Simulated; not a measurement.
# From PBEsol to G0W0: ZrS2 (2H monolayer), part 2 of 2

Wanted: the gap of ZrS2 (2H monolayer) with a many-body correction, and the time that it takes.

PBEsol, then G0W0 on it, plane waves, PAW. Known limits of the many-body steps: finite bands, screening cutoff and k mesh; no spin-orbit coupling in G0W0; screening cutoff under 40 eV in some runs; crude mesh.

So far. Step 3 (Bands along the symmetry lines): Over mesh and path the gap is 0.901 eV, from k = (0.133, 0.133, 0.000) to k = (0.400, 0.000, 0.000). The least direct gap found is 1.126 eV, at k = (0.200, 0.200, 0.000). On the 6×6×1 mesh alone the same run gives 0.982 eV, so that mesh misses an edge of PBEsol: 0.982 − 0.901 = +0.081 eV.

In doubt: masses and optical values from hybrid runs of this build are listed as unsure (in some of the runs), which bears on the screening that GW takes from such a start.

### 4. G0W0 on the 6×6×1 mesh

G0W0 replaces the xc potential by a self-energy built once from the orbitals of the start. Levels are corrected in the window of bands that the input names, at points of the mesh.

This step: G0W0 on PBEsol, plane waves, PAW; PAW set soft_1.

Contents of input.yaml:

```yaml
crystal:
  lattice:
    - [3.5252198876, 0.0, 0.0]
    - [-1.7626099438, 3.0529299766, 0.0]
    - [0.0, 0.0, 29.5]
  atoms:
    - { symbol: Zr, position: [0.3333333333, 0.6666666667, 0.5] }
    - { symbol: S, position: [0.6666666667, 0.3333333333, 0.5531178447] }
    - { symbol: S, position: [0.6666666667, 0.3333333333, 0.4468821553] }
  periodic: [true, true, false]
kpoints:
  mp_grid: { grid: [6, 6, 1] }
hamiltonian:
  xc: pbesol
  pseudopotentials: { kind: paw, paw: { folder: soft_1 }, xc_functional: pbe }
scf:
  occupations: { method: fixed }
  convergence: { dr2_threshold: 1.0e-10 }
gw:
  n_empty_bands: 615
  ecut_chi: 90.0
  qp_bands: [v2, c2]
  qp_kpoints: band_edges
  screening: { model: contour_deformation }
```

Command:

```console
$ dft run input.yaml --threads 4 --pin off --max-ram 17510MiB --backend cpu --events-out ev --progress --plain --runs-dir out
```

Numbers of over 12 decimals in the logs are rounded to 6 here.

The log of the run:

```text
[...]
Crystal: 3 atoms, lattice volume = 317.486 Å³
Basis set: ecut = 420 eV, 6153 PW (Γ)
Bands: 16, of which v1, the nominal top of the filled ones, is band 12 counted from 1 (11 counted from 0)
Symmetry: 12 space group operations
[...]
k-points: 7 of 36 (time reversal used)
[...]
SCF iter   1: F=—  HF=-5903.358536 eV  |F-HF|=—  |Δ(HF+E_count)|=         —  Δρ=2.21e-2  dr2=2.48e0  ethr=3.10e-3  ⟨swp⟩=7.9  Hψ=806  notcnv=0  defer=7
[...]
SCF iter  13: F=-5902.588251 eV  HF=-5902.588251 eV  |F-HF|=1.73e-11  |Δ(HF+E_count)|=  3.82e-11  Δρ=1.74e-8  dr2=2.68e-12  ethr=1.00e-12  ⟨swp⟩=2.1  Hψ=226  notcnv=0
SCF 1 converged in 13 iterations: F = -5902.588251 eV  dr2 = 2.68e-12
[...]
G₀W₀ screening: q 1/7
[... further progress lines ...]
SCF converged after 13 iterations
Free energy (F): -5902.588251 eV
[...]
Internal energy: -5902.588251 eV  (E = F + TS)
E sigma→0 (E₀):  -5902.588251 eV
Fermi energy:    -6.896904 eV
[...]
--- Band table (eV; the first three rows and the last of 7) ---
  k-point 0: bands = [... 8 lower, -8.4084, -7.4148, -7.4148, -7.1996, -4.4538, -2.9824, -2.9824, -2.8582]
  k-point 1: bands = [... 8 lower, -8.3221, -8.1442, -7.8373, -6.9198, -5.0505, -2.9917, -2.9555, -2.9141]
  k-point 2: bands = [... 8 lower, -9.3453, -8.4692, -7.6413, -7.1455, -5.9149, -2.9256, -2.5736, -2.2460]
  k-point 6: bands = [... 8 lower, -9.4261, -9.2160, -8.3230, -7.4526, -5.2565, -3.7121, -1.6330, -1.5293]
--- G₀W₀: contour deformation, 7 samples at zero and on the imaginary axis and 2 off it, 36 q-points, 615 empty bands' worth ---
  eigenvalues of the whole cell's RPA ε∞ on this k-mesh (on a slab, of 1 + 4πα/V) = 1.1655, 2.7345, 2.7345; static W/v taken at q = 0 is 0.558059
  gw.qp_kpoints: band_edges: 7 of 7 stored k-points solved, in 1 pass; an edge of the gap read off the rows below is read off those points alone
  `?` marks the rows in doubt; gw_qp.tsv's column doubts and the gw_qp event give each row's grounds
    ik  band        ε_KS         Σx   Σc(E_QP)       V_xc       Z   E_QP_lin       E_QP  E_QP is
     0    11     -7.4148   -18.2333     1.6464   -16.1072  0.7043    -7.9062    -7.8945  root
     0    12     -7.1996   -16.9620     2.1681   -14.1049  0.6975    -7.9198    -7.8886  root
     0    13     -4.4538    -9.6992    -4.8249   -15.2413  0.6915    -3.6906    -3.7366  root
     0    14     -2.9824   -11.4849    -4.2614   -16.6018  0.7260    -2.0794    -2.1268  root
     1    11     -7.8373   -18.1801     1.8565   -15.8398  0.6927    -8.3372    -8.3212  root
     1    12     -6.9198   -17.5070     2.0176   -14.8297  0.7037    -7.6043    -7.5795  root
     1    13     -5.0505   -10.0284    -4.5511   -15.3176  0.7042    -4.2712    -4.3124  root
     1    14     -2.9917   -11.0185    -4.8203   -16.6805  0.7346    -2.0881    -2.1501  root
     2    11     -7.6413   -18.0727     1.8774   -15.6406  0.6949    -8.2136    -8.1959  root
     2    12     -7.1455   -17.7261     2.1189   -14.9706  0.6949    -7.8060    -7.7821  root
     2    13     -5.9149    -9.4191    -4.1322   -14.2602  0.7255    -5.1795    -5.2061  root
     2    14     -2.9256   -11.0696    -5.3595   -17.3399  0.7214    -1.9409    -2.0149  root
     3    11     -7.4201   -18.1520     1.9484   -15.6189  0.7013    -8.0253    -8.0048  root
     3    12     -7.2443   -17.9395     2.1664   -15.1542  0.6909    -7.8861    -7.8632  root
     3    13     -5.8750    -9.4961    -3.7632   -13.8797  0.7255    -5.2357    -5.2545  root
     3    14     -2.6535   -11.4719    -5.8658   -18.2830  0.7150    -1.5974    -1.7082  root ?
     4    11     -7.9819   -17.8302     1.9814   -15.2769  0.6864    -8.5579    -8.5537  root
     4    12     -6.8969   -17.9106     2.0407   -15.2277  0.7019    -7.5618    -7.5391  root
     4    13     -5.7354    -9.8428    -4.3284   -14.9265  0.7206    -4.9454    -4.9801  root
     4    14     -3.1075   -10.0975    -4.8959   -15.8257  0.7308    -2.2312    -2.2753  root
     5    11     -8.2111   -17.4259     2.1611   -14.6538  0.6945    -8.8264    -8.8221  root
     5    12     -7.2125   -18.0642     2.1552   -15.2921  0.6924    -7.8518    -7.8295  root
     5    13     -5.7569    -9.8516    -4.1992   -14.7728  0.7229    -5.0049    -5.0348  root
     5    14     -2.9177   -10.5892    -5.7185   -17.1928  0.7310    -1.9482    -2.0326  root
     6    11     -8.3230   -17.7580     2.5832   -14.5646  0.6639    -8.9606    -8.9331  root
     6    12     -7.4526   -18.2654     2.2426   -15.4354  0.6835    -8.0625    -8.0400  root
     6    13     -5.2565   -10.0752    -4.6029   -15.4336  0.7101    -4.4608    -4.5011  root
     6    14     -3.7121    -9.9085    -5.5825   -16.3912  0.7776    -2.7551    -2.8120  root
```

Run time: 8.5 min. Hardware: 4 threads of Arm Neoverse V1, shared host; peak memory 6.8 GiB; 33 min of CPU time.

Numbers from this step:

```yaml
bands_summed: 627
plane_waves_in_the_screening_matrix: 627
q_points_in_the_mesh: 36
g0w0_gap_over_the_corrected_points: 2.285 eV
k_of_the_valence_top: 0.1667, 0.1667, 0
k_of_the_conduction_bottom: 0, -0.5, 0
starting_gap_on_the_mesh: 0.9820 eV
z_at_the_valence_top: 0.7019
z_at_the_conduction_bottom: 0.7255
least_direct_g0w0_gap_over_the_corrected_points: 2.559 eV
```

Over all 7 irreducible mesh points the G0W0 gap is 2.285 eV, from k = (0.167, 0.167, 0.000) to k = (0.000, -0.500, 0.000). The PBEsol gap of this run on the mesh is 0.982 eV. Other states bound it: the two that bound the G0W0 gap lie 1.022 eV apart in PBEsol, so state for state the correction is 2.285 − 1.022 = +1.263 eV, while gap against gap it is 2.285 − 0.982 = +1.303 eV. The program marks 1 of the 28 corrected levels as in doubt (energies apart), neither edge state among them.

Labels follow the order of the start: v1 is the top filled band, c1 the lowest empty one; levels that stay degenerate share a row, the window can cut a multiplet, doubted levels are not marked in this list, bands outside the window were not corrected, and the list may be a part of the corrected levels. Levels before and after the correction, in eV, zero at the valence-band top of each column:

```tsv
	conduction bottom	valence top
Kohn-Sham	0.98	0.00
G0W0	2.28	0.00
```

```tsv
	level	occupation	energy (eV)
Kohn-Sham	(0 -0.5 0) v2	2	-0.523
Kohn-Sham	(0 -0.5 0) v1	2	-0.347
Kohn-Sham	(0 -0.5 0) c1	0	1.022
Kohn-Sham	(0 -0.5 0) c2	0	4.243
Kohn-Sham	(0.167 0.167 0) v2	2	-1.085
Kohn-Sham	(0.167 0.167 0) v1	2	0.000
Kohn-Sham	(0.167 0.167 0) c1	0	1.161
Kohn-Sham	(0.167 0.167 0) c2	0	3.789
G0W0	(0 -0.5 0) v2	2	-0.466
G0W0	(0 -0.5 0) v1	2	-0.324
G0W0	(0 -0.5 0) c1	0	2.285
G0W0	(0 -0.5 0) c2	0	5.831
G0W0	(0.167 0.167 0) v2	2	-1.015
G0W0	(0.167 0.167 0) v1	2	0.000
G0W0	(0.167 0.167 0) c1	0	2.559
G0W0	(0.167 0.167 0) c2	0	5.264
```

The parts of the quasiparticle energy for the two states that bound the G0W0 gap, in eV on the run's own scale (QP = start + Σx + Σc − Vxc, with Σc at the quasiparticle energy):

```tsv
edge	k	band	start	Σx	Σc	Vxc	Z	QP
valence top	(0.167, 0.167, 0.000)	12	−6.897	−17.911	2.041	−15.228	0.702	−7.539
conduction bottom	(0.000, -0.500, 0.000)	13	−5.875	−9.496	−3.763	−13.880	0.726	−5.255
```

### 5. Spin-orbit coupling

This run has two-component orbitals with spin-orbit coupling.

This step: DFT, PBEsol with spin-orbit coupling, plane waves, PAW; PAW set soft_1.

Contents of input.yaml:

```yaml
crystal:
  lattice:
    - [3.5252198876, 0.0, 0.0]
    - [-1.7626099438, 3.0529299766, 0.0]
    - [0.0, 0.0, 29.5]
  atoms:
    - { symbol: Zr, position: [0.3333333333, 0.6666666667, 0.5] }
    - { symbol: S, position: [0.6666666667, 0.3333333333, 0.5531178447] }
    - { symbol: S, position: [0.6666666667, 0.3333333333, 0.4468821553] }
  periodic: [true, true, false]
kpoints:
  mp_grid: { grid: [9, 9, 1] }
  band_path:
    path:
      - [0, 0, 0]
      - [0.5, 0, 0]
      - [0.3333333333333, 0.3333333333333, 0]
      - [0, 0, 0]
    npoints: 10
hamiltonian:
  xc: pbesol
  pseudopotentials: { kind: paw_fr, paw: { folder: soft_1 }, xc_functional: pbe }
scf:
  occupations: { method: fermi_dirac, width: 0.02 }
  n_extra_bands: 10
magnetization:
  noncollinear: true
  spin_orbit: true
output:
  eigenvalues: true
  forces: true
  stress: true
```

The log of the run:

```text
[...]
non-collinear run that drives no moment, with spin-orbit: no starting moment large enough to seed its density (crystal.atoms[].spin), no starting occupations that ask for one, no magnetisation constraint and no magnetic field, so the semilocal B_xc is pinned to zero
Crystal: 3 atoms, lattice volume = 317.486 Å³
Basis set: ecut = 420 eV, 6153 PW (Γ), exchange–correlation on 48×48×400 points (8 copies of the dense FFT grid, shifted against one another)
Bands: 34, of which v1, the nominal top of the filled ones, is band 24 counted from 1 (23 counted from 0)
Symmetry: 12 space group operations + 12 with time reversal
[...]
k-points: 12 of 81 (time reversal used)
Projection manifold: j_resolved (fully-relativistic pseudo-atomic orbitals)
[...]
SCF iter   1: F=—  HF=-5904.209571 eV  |F-HF|=—  |Δ(HF+E_count)|=         —  Δρ=2.21e-2  dr2=2.49e0  dr2_m=0.00e0 (ungated)  ethr=3.10e-3  |M|=0.00e0 ∫|m|=0.00e0 μB  |m|>n=0.0e0 m-floor=0.0e0 τ_xc=0.0e0  β_m=0.30  ⟨swp⟩=12.8  Hψ=3373  notcnv=0
[...]
SCF iter   8: F=-5903.438188 eV  HF=-5903.438188 eV  |F-HF|=3.89e-8  |Δ(HF+E_count)|=   1.21e-6  Δρ=4.43e-6  dr2=6.05e-8  dr2_m=0.00e0 (ungated)  ethr=4.17e-10  |M|=0.00e0 ∫|m|=0.00e0 μB  |m|>n=0.0e0 m-floor=0.0e0 τ_xc=0.0e0  ⟨swp⟩=18.7  Hψ=3976  notcnv=0
SCF 1 converged in 8 iterations: F = -5903.438188 eV  dr2 = 6.05e-8
[...]
SCF converged after 8 iterations
Magnetization: |M| = 0.0000 μB,  M = (+0.0000, +0.0000, +0.0000) μB
Absolute magnetization: 0.0000 μB (∫|m|)
  site 0: m = (+0.0000, +0.0000, +0.0000) μB, |m| = 0.0000 μB  (R = 1.06 Å)
  site 1: m = (+0.0000, +0.0000, +0.0000) μB, |m| = 0.0000 μB  (R = 1.06 Å)
  site 2: m = (+0.0000, +0.0000, +0.0000) μB, |m| = 0.0000 μB  (R = 1.06 Å)
Free energy (F): -5903.438188 eV
[...]
Internal energy: -5903.438188 eV  (E = F + TS)
E sigma→0 (E₀):  -5903.438188 eV
Fermi energy:    -6.388565 eV
[...]
--- Forces (eV/Å), atoms counted from 1 ---
  atom   1  Zr     0.00000000    -0.00000000    -0.00000000
  atom   2  S      0.00000000    -0.00000000     0.00572188
  atom   3  S      0.00000000    -0.00000000    -0.00572188
  max |Σ_I F_I| component: 4.81e-16 eV/Å
--- 2D stress c σ (N/m, compression-positive) ---
       -0.022163       0.000000       0.000000
        0.000000      -0.022163       0.000000
        0.000000       0.000000       0.000000
  P = ½ c Tr σ = -0.0222 N/m
--- Band table (eV; the first three rows and the last of 12) ---
  k-point 0: bands = [... 20 lower, -7.3843, -7.3843, -7.1998, -7.1998, -4.4524, -4.4524, -3.0104, -3.0104, ... 6 higher]
  k-point 1: bands = [... 20 lower, -7.6248, -7.6248, -6.9372, -6.9372, -4.7272, -4.7272, -3.0381, -3.0381, ... 6 higher]
  k-point 2: bands = [... 20 lower, -7.9759, -7.9759, -6.9791, -6.9791, -5.4128, -5.4128, -3.0258, -3.0258, ... 6 higher]
  k-point 11: bands = [... 20 lower, -8.3480, -8.2978, -7.4580, -7.4482, -5.2974, -5.2128, -3.7124, -3.7097, ... 6 higher]
```

Wall time 25 s (4 threads); peak memory 1.2 GiB.

This step gave:

```
filled bands                    : 24
gap                             : 0.8895 eV
valence top at                  : k = (0.111, 0.111, 0.000)
conduction bottom at            : k = (0.400, 0.000, 0.000)
least direct gap                : 1.097 eV
cell height                     : 29.5 Å
thickness between outer atoms   : 3.134 Å
ionisation potential (top face) : 6.838 eV
electron affinity (top face)    : 5.949 eV
```

Over mesh and path the gap is 0.889 eV, from k = (0.111, 0.111, 0.000) to k = (0.400, 0.000, 0.000). The least direct gap found is 1.097 eV, at k = (0.200, 0.200, 0.000). On the 9×9×1 mesh alone the same run gives 0.925 eV, so that mesh misses an edge of PBEsol+SOC: 0.925 − 0.889 = +0.036 eV. PBEsol+SOC against PBEsol: 0.889 − 0.901 = −0.012 eV. The runs also differ in mesh (6×6×1 and 9×9×1), and the valence top lies at another k point, so how much of this comes from spin-orbit coupling alone is not known.

### 6. The runs together

Each gap is the least one over the points named; times are wall times on shared hosts, not benchmarks. A G0W0 time includes the run's own self-consistent start. Rows marked * are further runs, not shown as steps, whose inputs differ from the G0W0 step on the same start in the columns given; solver thresholds can differ too. Rows marked ? have an edge level that the program doubts.

```tsv
level	mesh	files, cutoff	bands summed, screening	points	gap (eV)	valence top	conduction bottom	least direct gap (eV)	time
PBEsol	6×6×1	soft_1 PAW, 420 eV	-	mesh and path	0.901	(0.133, 0.133, 0.000)	(0.400, 0.000, 0.000)	1.126	3.4 s
PBEsol+SOC	9×9×1	soft_1 PAW, 420 eV	-	mesh and path	0.889	(0.111, 0.111, 0.000)	(0.400, 0.000, 0.000)	1.097	25 s
G0W0@PBEsol*?	6×6×1	soft_1 PAW, 420 eV	113, 27 eV	all 7 irreducible mesh points	2.222	(0.167, 0.167, 0.000)	(0.000, -0.500, 0.000)	2.535	21 s
G0W0@PBEsol*	6×6×1	soft_1 PAW, 420 eV	298, 54 eV	all 7 irreducible mesh points	2.208	(0.167, 0.167, 0.000)	(0.000, -0.500, 0.000)	2.489	1.7 min
G0W0@PBEsol	6×6×1	soft_1 PAW, 420 eV	627, 90 eV	all 7 irreducible mesh points	2.285	(0.167, 0.167, 0.000)	(0.000, -0.500, 0.000)	2.559	8.5 min
G0W0@PBEsol*	9×9×1	soft_1 PAW, 420 eV	298, 54 eV	all 12 irreducible mesh points	2.181	(0.111, 0.111, 0.000)	(0.000, 0.444, 0.000)	2.535	5.6 min
G0W0@PBEsol*	3×3×1	soft_1 PAW, 420 eV	298, 54 eV	all 3 irreducible mesh points	2.301	(0.000, 0.333, 0.000)	(0.000, 0.333, 0.000)	2.301	28 s
```

### 7. Summary of results

| Property | Result |
| --- | --- |
| PBEsol gap over mesh and path | 0.901 eV, from k = (0.133, 0.133, 0.000) to k = (0.400, 0.000, 0.000) |
| G0W0@PBEsol gap over all 7 irreducible mesh points | 2.285 eV, from k = (0.167, 0.167, 0.000) to k = (0.000, -0.500, 0.000) |
| PBEsol+SOC gap over mesh and path | 0.889 eV |
| GW settings | 6×6×1 mesh, 615 empty bands, screening to 90 eV, PAW set soft_1 files |
| known limits | finite bands, screening cutoff and k mesh; no spin-orbit coupling in G0W0; screening cutoff under 40 eV in some runs; crude mesh |

What this shows: Over all 7 irreducible mesh points the G0W0 gap is 2.285 eV, from k = (0.167, 0.167, 0.000) to k = (0.000, -0.500, 0.000). The PBEsol gap of this run on the mesh is 0.982 eV. Other states bound it: the two that bound the G0W0 gap lie 1.022 eV apart in PBEsol, so state for state the correction is 2.285 − 1.022 = +1.263 eV, while gap against gap it is 2.285 − 0.982 = +1.303 eV. The valence state moves by −7.539 − (−6.897) = −0.642 eV and the conduction state by −5.255 − (−5.875) = +0.620 eV, on the run's own scale; how far single levels stand from their limit in bands is not shown. Over mesh and path, PBEsol puts the valence top at k = (0.133, 0.133, 0.000) and conduction bottom at k = (0.400, 0.000, 0.000), where no G0W0 correction was computed. The G0W0 gap over the whole zone is therefore not known from this run; at its settings it can only be equal to or under the 2.285 eV found, and no correction is carried over from another point. For the start itself the gap is 0.901 eV over mesh and path and 0.982 eV on the mesh of the G0W0 run. From 113 bands and 27 eV to 627 bands and 90 eV the gap moves by 2.285 − 2.222 = +0.063 eV (rung by rung 2.222, 2.208, 2.285 eV); bands and screening cutoff rise together, so their parts are not told apart. An edge row is in doubt in the run with 113 bands, so no limit is drawn and it is not known. With the 9×9×1 mesh in place of the 6×6×1 mesh and all else as in the G0W0@PBEsol row with 298 bands, the gap differs by 2.181 − 2.208 = −0.027 eV, and that of the start by 0.933 − 0.982 = −0.049 eV; an edge lies at another k point, so this need not be the shift of one pair of states. With the 3×3×1 mesh in place of the 6×6×1 mesh and all else as in the G0W0@PBEsol row with 298 bands, the gap differs by 2.301 − 2.208 = +0.093 eV, and that of the start by 1.243 − 0.982 = +0.261 eV; an edge lies at another k point, so this need not be the shift of one pair of states. G0W0 on other starts in this series, not shown as steps and not all at these settings: 2.672 eV on HSE06 (6×6×1, soft_1 PAW, 298 bands, 54 eV). PBEsol+SOC against PBEsol: 0.889 − 0.901 = −0.012 eV. The runs also differ in mesh (6×6×1 and 9×9×1), and the valence top lies at another k point, so how much of this comes from spin-orbit coupling alone is not known. What spin-orbit coupling does to the G0W0 levels was not computed, so no sum with the G0W0 gap is formed. For the G0W0 step: the program marks 1 of the 28 corrected levels as in doubt (energies apart), neither edge state among them. The G0W0 runs are scalar-relativistic. G0W0 is shown with one set of atomic data (soft_1 PAW), so the error from the files is not known here. A screening cutoff under 40 eV is crude: G0W0@PBEsol with 113 bands at 27 eV. The 3×3×1 mesh is crude for this cell: the images of its supercell lie only 11 Å apart. Failed or unusable runs on PBEsol in this series, left out of the table: G0W0@PBEsol (6×6×1 mesh, soft_1 PAW files, 420 eV, 1130 empty bands) reached its time limit after 25 min.

[Paths, hosts, dates, memory and timing lines, banners, echoed tables and standing remarks are left out of the program output.]

[Logs are printed without paths, hosts, clocks, repeated set-up lines and the standing remarks that a program may print on its own settings, such as how far it seeks lower states.]

[Runs of the session that timed out or met a known fault of the program may be left out.]

[Cells called generated may have been cut or substituted from an entry of the Crystallography Open Database or the Materials Project.]

[Hosts, paths, dates, database ids (printed as entryN), source tags and the programs' standing remarks are cut or masked in the printed files.]
